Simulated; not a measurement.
# Is TiZnB in the AlB2 type a stable metal?

The plan: relax TiZnB in the AlB2 type, check its phonons, and, if the lattice is stable, compute its Eliashberg function and ρ(T).

Method: DFT PBEsol, scalar-relativistic, plane waves, PAW; PAW set soft_1.

The structure was built from a prototype and need not be the compound's stable phase.

### 1. Set-up

It takes space group P-6m2 (No. 187, hexagonal). Conventional cell: a = 3.524 Å, b = 3.524 Å, c = 3.700 Å, α = 90.00°, β = 90.00°, γ = 120.00°. Nearest to Ti lie 6 Zn at 2.75 Å and 6 B at 2.75 Å. Nearest to B lie 3 Zn at 2.03 Å and 6 Ti at 2.75 Å. Nearest to Zn lie 3 B at 2.03 Å and 6 Ti at 2.75 Å. Farther neighbours are not listed.

### 2. Rough relaxation

Large forces or a large pressure at the start call for a first relaxation with loose thresholds.

File input.yaml:

```yaml
crystal:
  lattice:
    - [3.52353, 0.0, 0.0]
    - [-1.76176, 3.05146, 0.0]
    - [0.0, 0.0, 3.6997]
  atoms:
    - { symbol: Ti, position: [0.0, 0.0, 0.0] }
    - { symbol: B, position: [0.33333333, 0.66666667, 0.5] }
    - { symbol: Zn, position: [0.66666667, 0.33333333, 0.5] }
kpoints:
  mp_grid: { grid: [6, 6, 6] }
hamiltonian:
  xc: pbesol
  pseudopotentials: { kind: paw, paw: { folder: soft_1 }, xc_functional: pbe }
scf:
  occupations: { method: gaussian, width: 0.1 }
output:
  forces: true
  stress: true
  eigenvalues: true
relax:
  adjacent_minimum: "off"
  f_tol: 0.05
  max_steps: 80
  cell: { stress_tol: 0.5 }
```

On the command line:

```bash
$ dft run input.yaml --threads 4 --pin off --max-ram 12288MiB --backend cpu --events-out ev --progress --plain --runs-dir out
```

Numbers of over 12 decimals in the logs are rounded to 6 here.

What it wrote:

```text
The last accepted step is kept in <dir> (removed where the run ends without a failure and the disk answers)
Engine: dft, x86_64-unknown-linux-gnu
Pseudopotentials: kind: paw
Pseudopotential: Ti, paw, valence charge 12, recommended cutoff 420 eV (normal), soft_1/Ti.paw
Pseudopotential: B, paw, valence charge 3, recommended cutoff 420 eV (normal), soft_1/B.paw
Pseudopotential: Zn, paw, valence charge 12, recommended cutoff 420 eV (normal), soft_1/Zn.paw
Functional definition: PBEsol
  exchange = pbesol_x
  correlation = pbesol_c
Crystal: 3 atoms, lattice volume = 39.779 Å³
Basis set: ecut = 420 eV, 775 PW (Γ), exchange–correlation on 48×48×50 points (8 copies of the dense FFT grid, shifted against one another)
Bands: 18, of which v1, the nominal top of the filled ones, is band 14 counted from 1 (13 counted from 0)
Symmetry: 12 space group operations
Space group: P-6m2 (ITA 187), of the structure as read, at distance tolerance 3.4e-5 Å
k-points: 28 of 216 (time reversal used)
Non-local potential: Ti, projectors of the file, l = 0: 3, l = 1: 2, l = 2: 3, l = 3: 1
Non-local potential: B, projectors of the file, l = 0: 2, l = 1: 2, l = 2: 1
Non-local potential: Zn, projectors of the file, l = 0: 2, l = 1: 2, l = 2: 3, l = 3: 1
PAW form: soft (Blöchl's): semilocal exchange-correlation on the pseudo side does not see the compensation charge
PAW frozen core: Ti, regenerated for the run's functional, and the local potential with it (the file was generated under x = pbe(κ = 0.804, μ = 0.219515), c = pbe(β = 0.066725))
PAW frozen core: B, regenerated for the run's functional, and the local potential with it (the file was generated under x = pbe(κ = 0.804, μ = 0.219515), c = pbe(β = 0.066725))
PAW frozen core: Zn, regenerated for the run's functional, and the local potential with it (the file was generated under x = pbe(κ = 0.804, μ = 0.219515), c = pbe(β = 0.066725))
PAW one-centre angular grid: Ti, 590 points (default); XC on 64 Gauss nodes
PAW one-centre angular grid: B, 110 points (default); XC on 64 Gauss nodes
PAW one-centre angular grid: Zn, 590 points (default); XC on 64 Gauss nodes
Initial density: superposition of atomic densities (chi_scale 0.1, normalization cell, long waves kept (reshape's long-wave potential 0.00 eV rms))
Initial wavefunctions: pseudopotential atomic-orbital guess
Functional: x = pbesol(κ = 0.804, μ = 0.123457), c = pbesol(β = 0.046)
SCF iter   1: F=—  HF=-5908.889496 eV  |F-HF|=—  |Δ(HF+E_count)|=         —  Δρ=1.27e-1  dr2=6.06e0  ethr=3.10e-3  ⟨swp⟩=5.0  Hψ=2471  notcnv=0
preconditioner: auto → none  [insulator: Δε(μ)=0.152 eV  Ē_g=6.874 eV  σ=0.100 eV  W_gap=0.71  n_scr=8 (ndim 8)  ℏωp=25.7 eV  f_vac=0.000  D(μ)=1.31/eV (n_scr^D=8)  ε∞_Penn≈14.9]
SCF iter   2: F=—  HF=-5907.646022 eV  |F-HF|=—  |Δ(HF+E_count)|=    1.24e0  Δρ=3.08e-2  dr2=3.97e-1  ethr=3.10e-3  ⟨swp⟩=2.6  Hψ=1139  notcnv=0  defer=7
SCF iter   3: F=—  HF=-5907.565993 eV  |F-HF|=—  |Δ(HF+E_count)|=   8.00e-2  Δρ=1.46e-2  dr2=8.10e-2  ethr=1.47e-3  ⟨swp⟩=2.0  Hψ=1095  notcnv=0  defer=7
SCF iter   4: F=—  HF=-5907.548555 eV  |F-HF|=—  |Δ(HF+E_count)|=   1.74e-2  Δρ=2.21e-3  dr2=1.10e-3  ethr=3.00e-4  ⟨swp⟩=2.0  Hψ=890  notcnv=0  defer=7
SCF iter   5: F=—  HF=-5907.548815 eV  |F-HF|=—  |Δ(HF+E_count)|=   2.59e-4  Δρ=1.25e-3  dr2=3.52e-4  ethr=4.09e-6  ⟨swp⟩=2.4  Hψ=1045  notcnv=0  defer=7
SCF iter   6: F=—  HF=-5907.548840 eV  |F-HF|=—  |Δ(HF+E_count)|=   2.51e-5  Δρ=5.66e-4  dr2=9.90e-5  ethr=1.30e-6  ⟨swp⟩=1.1  Hψ=499  notcnv=0  defer=7
SCF iter   7: F=—  HF=-5907.548853 eV  |F-HF|=—  |Δ(HF+E_count)|=   1.32e-5  Δρ=1.52e-4  dr2=8.09e-6  ethr=3.67e-7  ⟨swp⟩=2.0  Hψ=753  notcnv=0  defer=7
SCF iter   8: F=—  HF=-5907.548852 eV  |F-HF|=—  |Δ(HF+E_count)|=   1.33e-6  Δρ=2.81e-5  dr2=2.91e-7  ethr=3.00e-8  ⟨swp⟩=2.4  Hψ=730  notcnv=0  defer=7
SCF iter   9: F=-5907.548852 eV  HF=-5907.548852 eV  |F-HF|=1.18e-10  |Δ(HF+E_count)|=   5.01e-8  Δρ=8.91e-7  dr2=2.21e-10  ethr=3.70e-10  ⟨swp⟩=5.6  Hψ=1891  notcnv=0
SCF 1 converged in 9 iterations: F = -5907.548852 eV  dr2 = 2.21e-10
  greatest PAW one-centre occupation: 0.998 electrons in one spin orbital (limit 2), on the Ti atom at site 0 (counted from 0), in its partial waves of l = 0
relax step   1: F+E_penalty+E_count = -5907.54885157 eV  Δ(F+E_penalty+E_count) = +0.000e0 eV  max|allowed force component| = 1.326e-16 eV/Å  Δτ_max = 0.0000 Å  P = -13.027 GPa  Ω = 39.779 Å³  (9 SCF iters, dr2 threshold 1.00e-7 eV, accepted)
Crystal: 3 atoms, lattice volume = 37.443 Å³
Basis set: ecut = 420 eV, 749 PW (Γ), exchange–correlation on 48×48×50 points (8 copies of the dense FFT grid, shifted against one another)
Initial density: handed on by an earlier stage of this run
Initial wavefunctions: those handed on with the density
iter 1 solved again at ethr=1.18e-4 eV; its pass at ethr=3.10e-3 eV (dr2=3.19e-2 eV) is discarded
SCF iter   1: F=—  HF=-5907.828514 eV  |F-HF|=—  |Δ(HF+E_count)|=         —  Δρ=9.51e-3  dr2=3.27e-2  ethr=1.18e-4  ⟨swp⟩=1.1  Hψ=2984  notcnv=0
preconditioner: auto → none  [insulator: Δε(μ)=0.138 eV  Ē_g=7.728 eV  σ=0.100 eV  W_gap=0.61  n_scr=8 (ndim 8)  ℏωp=26.5 eV  f_vac=0.000  D(μ)=1.07/eV (n_scr^D=8)  ε∞_Penn≈12.7]
SCF iter   2: F=—  HF=-5907.821133 eV  |F-HF|=—  |Δ(HF+E_count)|=   7.38e-3  Δρ=4.24e-3  dr2=4.76e-3  ethr=1.18e-4  ⟨swp⟩=2.0  Hψ=861  notcnv=0
SCF iter   3: F=—  HF=-5907.820045 eV  |F-HF|=—  |Δ(HF+E_count)|=   1.09e-3  Δρ=1.28e-3  dr2=7.81e-4  ethr=1.76e-5  ⟨swp⟩=2.0  Hψ=878  notcnv=0
SCF iter   4: F=—  HF=-5907.819957 eV  |F-HF|=—  |Δ(HF+E_count)|=   8.72e-5  Δρ=4.20e-4  dr2=5.70e-5  ethr=2.89e-6  ⟨swp⟩=2.5  Hψ=740  notcnv=0  defer=1
SCF iter   5: F=—  HF=-5907.819951 eV  |F-HF|=—  |Δ(HF+E_count)|=   6.29e-6  Δρ=1.23e-4  dr2=3.20e-6  ethr=2.11e-7  ⟨swp⟩=2.1  Hψ=743  notcnv=0  defer=2
SCF iter   6: F=-5907.819952 eV  HF=-5907.819952 eV  |F-HF|=4.31e-8  |Δ(HF+E_count)|=   7.98e-7  Δρ=1.44e-5  dr2=4.29e-8  ethr=1.11e-9  ⟨swp⟩=4.1  Hψ=2409  notcnv=0
SCF 2 converged in 6 iterations: F = -5907.819952 eV  dr2 = 4.29e-8
relax step   2: F+E_penalty+E_count = -5907.81995182 eV  Δ(F+E_penalty+E_count) = -2.711e-1 eV  max|allowed force component| = 1.966e-16 eV/Å  Δτ_max = 0.0000 Å  P = -7.361 GPa  Ω = 37.443 Å³  energy of the carried Pulay correction = +1.123e-3 eV  (6 SCF iters, dr2 threshold 3.00e-7 eV, accepted)
Crystal: 3 atoms, lattice volume = 35.469 Å³
Basis set: ecut = 420 eV, 677 PW (Γ), exchange–correlation on 48×48×50 points (8 copies of the dense FFT grid, shifted against one another)
iter 1 solved again at ethr=7.37e-5 eV; its pass at ethr=3.10e-3 eV (dr2=1.99e-2 eV) is discarded
SCF iter   1: F=—  HF=-5907.962937 eV  |F-HF|=—  |Δ(HF+E_count)|=         —  Δρ=7.88e-3  dr2=2.01e-2  ethr=7.37e-5  ⟨swp⟩=2.0  Hψ=3422  notcnv=0
preconditioner: auto → none  [metal: Δε(μ)=0.016 eV  Ē_g=8.036 eV  σ=0.100 eV  W_gap=0.09  n_scr=8 (ndim 8)  ℏωp=27.2 eV  f_vac=0.000  D(μ)=1.65/eV (n_scr^D=20)]
SCF iter   2: F=—  HF=-5907.957895 eV  |F-HF|=—  |Δ(HF+E_count)|=   5.04e-3  Δρ=3.24e-3  dr2=1.55e-3  ethr=7.37e-5  ⟨swp⟩=2.0  Hψ=807  notcnv=0
SCF iter   3: F=—  HF=-5907.957409 eV  |F-HF|=—  |Δ(HF+E_count)|=   4.86e-4  Δρ=8.20e-4  dr2=1.90e-4  ethr=5.75e-6  ⟨swp⟩=2.1  Hψ=935  notcnv=0
SCF iter   4: F=—  HF=-5907.957447 eV  |F-HF|=—  |Δ(HF+E_count)|=   3.81e-5  Δρ=4.03e-4  dr2=2.07e-5  ethr=7.05e-7  ⟨swp⟩=2.0  Hψ=756  notcnv=0  defer=2
SCF iter   5: F=—  HF=-5907.957464 eV  |F-HF|=—  |Δ(HF+E_count)|=   1.64e-5  Δρ=1.12e-4  dr2=2.82e-6  ethr=7.68e-8  ⟨swp⟩=2.0  Hψ=764  notcnv=0  defer=2
SCF iter   6: F=-5907.957464 eV  HF=-5907.957464 eV  |F-HF|=3.89e-8  |Δ(HF+E_count)|=   3.41e-8  Δρ=1.19e-5  dr2=3.13e-8  ethr=1.11e-9  ⟨swp⟩=5.5  Hψ=2709  notcnv=0
SCF 3 converged in 6 iterations: F = -5907.957464 eV  dr2 = 3.13e-8
relax step   3: F+E_penalty+E_count = -5907.95746380 eV  Δ(F+E_penalty+E_count) = -1.375e-1 eV  max|allowed force component| = 1.812e-16 eV/Å  Δτ_max = 0.0000 Å  P = -0.935 GPa  Ω = 35.469 Å³  energy of the carried Pulay correction = +2.124e-3 eV  (6 SCF iters, dr2 threshold 3.00e-7 eV, accepted)
[...]
relax step   4: F+E_penalty+E_count = -5907.98540781 eV  Δ(F+E_penalty+E_count) = -2.794e-2 eV  max|allowed force component| = 1.519e-16 eV/Å  Δτ_max = 0.0000 Å  P = +1.347 GPa  Ω = 34.726 Å³  energy of the carried Pulay correction = +2.508e-3 eV  (6 SCF iters, dr2 threshold 3.00e-7 eV, accepted)
[...]
relax step   5: F+E_penalty+E_count = -5907.98839908 eV  Δ(F+E_penalty+E_count) = -2.991e-3 eV  max|allowed force component| = 1.897e-16 eV/Å  Δτ_max = 0.0000 Å  P = -0.730 GPa  Ω = 35.066 Å³  energy of the carried Pulay correction = +2.322e-3 eV  (6 SCF iters, dr2 threshold 3.00e-7 eV, accepted)
[...]
relax step   6: F+E_penalty+E_count = -5907.99113166 eV  Δ(F+E_penalty+E_count) = -2.733e-3 eV  max|allowed force component| = 1.835e-16 eV/Å  Δτ_max = 0.0000 Å  P = -0.675 GPa  Ω = 34.967 Å³  energy of the carried Pulay correction = +2.370e-3 eV  (6 SCF iters, dr2 threshold 3.00e-7 eV, accepted)
[...]
relax step   7: F+E_penalty+E_count = -5907.97500428 eV  Δ(F+E_penalty+E_count) = +1.613e-2 eV  max|allowed force component| = 1.835e-16 eV/Å  Δτ_max = 0.0000 Å  P = +0.541 GPa  Ω = 34.319 Å³  energy of the carried Pulay correction = +2.700e-3 eV  (6 SCF iters, dr2 threshold 3.00e-7 eV, rejected (line search))
[...]
relax step   8: F+E_penalty+E_count = -5907.99307988 eV  Δ(F+E_penalty+E_count) = -1.948e-3 eV  max|allowed force component| = 2.251e-16 eV/Å  Δτ_max = 0.0000 Å  P = -0.093 GPa  Ω = 34.777 Å³  energy of the carried Pulay correction = +2.469e-3 eV  (7 SCF iters, accepted)
Basis set: ecut = 420 eV, 653 PW (Γ), exchange–correlation on 48×48×48 points (8 copies of the dense FFT grid, shifted against one another)
Initial wavefunctions: pseudopotential atomic-orbital guess (no wavefunctions were taken with the density)
iter 1 solved again at ethr=1.30e-7 eV; its pass at ethr=3.10e-3 eV (dr2=3.51e-5 eV) is discarded
SCF iter   1: F=—  HF=-5907.991315 eV  |F-HF|=—  |Δ(HF+E_count)|=         —  Δρ=2.89e-4  dr2=5.56e-6  ethr=1.30e-7  ⟨swp⟩=3.0  Hψ=3872  notcnv=0
preconditioner: auto → none  [metal: Δε(μ)=0.133 eV  Ē_g=8.268 eV  σ=0.100 eV  W_gap=0.48  n_scr=8 (ndim 8)  ℏωp=27.4 eV  f_vac=0.000  D(μ)=2.24/eV (n_scr^D=20)]
SCF iter   2: F=—  HF=-5907.991325 eV  |F-HF|=—  |Δ(HF+E_count)|=   1.05e-5  Δρ=2.15e-4  dr2=5.29e-6  ethr=2.06e-8  ⟨swp⟩=2.0  Hψ=700  notcnv=0
SCF iter   3: F=—  HF=-5907.991325 eV  |F-HF|=—  |Δ(HF+E_count)|=   1.45e-7  Δρ=1.50e-4  dr2=4.24e-6  ethr=1.96e-8  ⟨swp⟩=2.0  Hψ=760  notcnv=0
SCF iter   4: F=—  HF=-5907.991324 eV  |F-HF|=—  |Δ(HF+E_count)|=   1.25e-6  Δρ=6.17e-6  dr2=3.92e-9  ethr=1.57e-8  ⟨swp⟩=2.0  Hψ=685  notcnv=0
SCF iter   5: F=—  HF=-5907.991327 eV  |F-HF|=—  |Δ(HF+E_count)|=   2.87e-6  Δρ=1.15e-6  dr2=1.98e-10  ethr=1.45e-11  ⟨swp⟩=2.1  Hψ=776  notcnv=0
SCF iter   6: F=-5907.991327 eV  HF=-5907.991327 eV  |F-HF|=9.09e-12  |Δ(HF+E_count)|=  8.91e-11  Δρ=2.12e-7  dr2=9.33e-12  ethr=1.00e-12  ⟨swp⟩=2.0  Hψ=1709  notcnv=0
SCF 9 converged in 6 iterations: F = -5907.991327 eV  dr2 = 9.33e-12
relax step   9: F+E_penalty+E_count = -5907.99132663 eV  Δ(F+E_penalty+E_count) = +1.753e-3 eV  max|allowed force component| = 1.866e-16 eV/Å  Δτ_max = 0.0000 Å  P = -0.101 GPa  Ω = 34.777 Å³  stress off target by 4.66e-1 GPa  SCF on the basis re-selected at this cell (its energy is not comparable with the rows above)  (6 SCF iters)
basis re-selected at this cell: Δ(F+E_penalty+E_count) = +1.753e-3 eV, ΔP = -0.009 GPa vs the last step (what re-selecting the basis moved, of the pressure what is left beyond the Pulay correction that the steps carried, after the strain that the cell walked since its last selection, with what the two solves' SCF thresholds leave and, on support functions, any second-order correction that the steps lacked; it is no measure of the basis error at this ecutwfc). The dense FFT grid was sized anew with the basis: this SCF ran on 24×24×24 points, the steps before it on 24×24×25, so part of this shift can come from that change (see relax.cell in the input reference). [rest of the remark cut]
SCF converged after 6 iterations
Free energy (F): -5907.991327 eV
Harris-Foulkes:  -5907.991327 eV  (|F-HF|=9.09e-12)
Internal energy: -5907.980123 eV  (E = F + TS)
E sigma→0 (E₀):  -5907.985725 eV
Entropy (-TS):   -0.011204 eV (-3.735 meV/atom)
Fermi energy:    13.369257 eV
--- Per-component energies (eV) ---
  E_band       = -60.497556
  E_kinetic    = 478.796016
  E_local      = -2610.301311  (includes V_loc(G=0)·N_el)
  E_nonlocal   = 883.474919
  E_hartree    = 1006.805720
  E_xc         = -228.061590
  E_vxc        = -238.077269  (∫ρ·V_xc dr)
  E_paw        = -2947.335768  (= ΣΔE_a)
  E_vpaw       = -588.001113  (= ΣTr[D̂ρ^β])
  E_aug_tail   = -0.000338  (compensation charges beyond the density's cutoff)
  E_ewald      = -2492.309222
  E_core_change = 0.951451  (= ΣΔE_core)
  E_smearing   = -0.011204  (= −TS)
  E_closure    = -0.000000  (closes the sum)
  Σ components = -5907.991327   (vs F -5907.991327, Δ=0.00e0)
--- Forces (eV/Å), atoms counted from 1 ---
  atom   1  Ti     0.00000000     0.00000000     0.00000000
  atom   2  B      0.00000000    -0.00000000     0.00000000
  atom   3  Zn    -0.00000000     0.00000000    -0.00000000
  max |Σ_I F_I| component: 1.16e-16 eV/Å
--- Stress (GPa, compression-positive) ---
        0.080654      -0.000000      -0.000000
        0.000000       0.080654       0.000000
       -0.000000       0.000000      -0.465682
  P = ⅓ Tr σ = -0.1015 GPa (-1.015 kbar)
--- Band table (eV; the first three rows and the last of 28) ---
  k-point 0: bands = [... 10 lower, 11.9100, 11.9100, 12.7339, 14.9403, 15.1943, 15.1943, 17.6154, 17.6154]
  k-point 1: bands = [... 10 lower, 11.8912, 12.2680, 12.2680, 14.5833, 14.5833, 14.7927, 17.5640, 17.5640]
  k-point 2: bands = [... 10 lower, 9.5935, 13.2359, 13.2359, 13.8051, 13.8051, 15.6350, 16.5608, 16.5608]
  k-point 27: bands = [... 10 lower, 8.2761, 10.5470, 11.1011, 11.8821, 15.7005, 16.6479, 16.6891, 17.0261]
--- Relaxed structure (8 steps of the walk, 7 accepted, 1 SCFs on fresh bases) ---
  F+E_penalty+E_count = -5907.99132663 eV   max|allowed force component| = 1.866e-16 eV/Å   (the final SCF, on the basis selected at the relaxed cell)
  cell:  # Å, volume = 34.7767 Å³
    - [3.580359, -2.933313397181072e-6, 8.942192490923385e-18]
    - [-1.790177, 3.100683, -4.471089900828611e-18]
    - [9.389295605759831e-18, 0, 3.132598]
  atoms:
    - { symbol: Ti, position: [0, 0, 0] }
    - { symbol: B, position: [0.333333, 0.666667, 0.500000] }
    - { symbol: Zn, position: [0.666667, 0.333333, 0.500000] }
```

Elapsed: 8.4 s, on 4 threads of INTEL XEON PLATINUM 8581C at 2.10GHz (Emerald Rapids), shared host; peak memory 0.43 GiB; 29 s of CPU time.

The steps of the relaxation:

```tsv
step	energy less that of the first step (eV)	largest force component (eV/Å)	pressure (GPa)	volume (Å³)
1	0.0000	0.0000	-13.03	39.78
2	-0.2711	0.0000	-7.36	37.44
3	-0.4086	0.0000	-0.94	35.47
4	-0.4366	0.0000	1.35	34.73
5	-0.4395	0.0000	-0.73	35.07
6	-0.4423	0.0000	-0.68	34.97
7	-0.4262	0.0000	0.54	34.32
8	-0.4442	0.0000	-0.09	34.78
9*	-0.4425	0.0000	-0.10	34.78
```

Relaxation steps marked * repeat the geometry before them on a plane-wave basis chosen anew for their cell, so energy and pressure can jump there. Relaxation step 7 was tried and not accepted.

Forces are held to the 12 operations that the run works with; a distortion that breaks them can't arise in this run.

```tsv
cell as run	before	after	change
a (Å)	3.524	3.580	+1.6 %
b (Å)	3.524	3.580	+1.6 %
c (Å)	3.700	3.133	-15.3 %
volume (Å³/atom)	13.26	11.59	-12.6 %
```

Final coordinates:

```
Ti B Zn
1.0
     3.58036    0.00000    0.00000
    -1.79018    3.10068    0.00000
     0.00000    0.00000    3.13260
Ti B Zn
1 1 1
Direct
  0.00000 0.00000 0.00000
  0.33333 0.66667 0.50000
  0.66667 0.33333 0.50000
```

This step gave:

```yaml
pressure: -0.1015 GPa
volume_per_atom: 11.59 Å³/atom
metallic_on_mesh: yes
gap_on_the_k_mesh: 0 eV
```

The largest force is now zero by symmetry and the largest stress component 0.47 GPa.

### 3. Relaxing cell and atoms

Lattice constant and positions set the bands and the force constants, so the cell is relaxed first.

input.yaml, the sections that differ from step 2:

```yaml
crystal:
  lattice:
    - [3.5803592076, -2.9333e-06, 0.0]
    - [-1.7901770635, 3.1006834951, 0.0]
    - [0.0, 0.0, 3.1325979002]
  atoms:
    - { symbol: Ti, position: [0.0, 0.0, 0.0] }
    - { symbol: B, position: [0.3333333333, 0.6666666667, 0.5] }
    - { symbol: Zn, position: [0.6666666667, 0.3333333333, 0.5] }
kpoints:
  mp_grid: { grid: [9, 9, 10] }
relax:
  adjacent_minimum: "off"
  f_tol: 0.005
  max_steps: 80
  cell: { stress_tol: 0.05 }
# hamiltonian, scf, output: as in step 2
```

What it wrote:

```text
[the first part of the log is left out]
  E_paw        = -2947.510369  (= ΣΔE_a)
  E_vpaw       = -588.275485  (= ΣTr[D̂ρ^β])
  E_aug_tail   = -0.000343  (compensation charges beyond the density's cutoff)
  E_ewald      = -2496.909040
  E_core_change = 0.951451  (= ΣΔE_core)
  E_smearing   = -0.007647  (= −TS)
  E_closure    = -0.000000  (closes the sum)
  Σ components = -5907.988096   (vs F -5907.988096, Δ=0.00e0)
[...]
--- Stress (GPa, compression-positive) ---
        0.028840       0.000000       0.000000
        0.000000       0.028840      -0.000000
        0.000000      -0.000000       0.005744
  P = ⅓ Tr σ = 0.0211 GPa (0.211 kbar)
--- Band table (eV; the first three rows and the last of 72) ---
[...]
--- Relaxed structure (5 steps of the walk, 5 accepted, 1 SCFs on fresh bases) ---
[...]
cell:  # Å, volume = 34.5760 Å³
    - [3.609336, -2.957032442843794e-6, -8.995572881210909e-19]
    - [-1.804665, 3.125778, 4.497780058142715e-19]
    - [-7.870582554673345e-19, 0, 3.064710]
  atoms:
    - { symbol: Ti, position: [0, 0, 0] }
    - { symbol: B, position: [0.333333, 0.666667, 0.500000] }
    - { symbol: Zn, position: [0.666667, 0.333333, 0.500000] }
```

Elapsed: 9.9 s, on 4 threads; peak memory 0.48 GiB.

Step by step:

```tsv
step	energy less that of the first step (eV)	largest force component (eV/Å)	pressure (GPa)	volume (Å³)
1	0.0000	0.0000	-0.14	34.78
2	-0.0011	0.0000	0.22	34.67
3	-0.0014	0.0000	0.23	34.40
4	-0.0030	0.0000	-0.09	34.58
5	-0.0030	0.0000	0.02	34.58
6	-0.0029	0.0000	0.02	34.58
```

The log counts 1 steps on a newly chosen plane-wave basis, not all of them marked here; energy and pressure can jump at such steps.

```tsv
conventional cell, symmetrised	before	after	change
a (Å)	3.580	3.609	+0.8 %
b (Å)	3.580	3.609	+0.8 %
c (Å)	3.133	3.065	-2.2 %
volume (Å³/atom)	11.59	11.53	-0.6 %
```

The relaxed structure:

```xyz
3
Lattice="3.6093 0.0000 0.0000 -1.8047 3.1258 0.0000 0.0000 0.0000 3.0647" Properties=species:S:1:pos:R:3 pbc="T T T"
Ti    0.0000    0.0000    0.0000
B     0.0000    2.0839    1.5324
Zn    1.8047    1.0419    1.5324
```

Numbers from this step:

| Property | Result |
| --- | --- |
| pressure | 0.02114 GPa |
| volume per atom | 11.53 Å³/atom |

The largest force is now zero by symmetry and the largest stress component 0.029 GPa.

(Part 1 of 3 ends here.)

[Logs are printed without paths, hosts, clocks, repeated set-up lines and the standing remarks that a program may print on its own settings, such as how far it seeks lower states.]

[Hosts, paths, dates, database ids (printed as entryN), source tags and the programs' standing remarks are cut or masked in the printed files.]
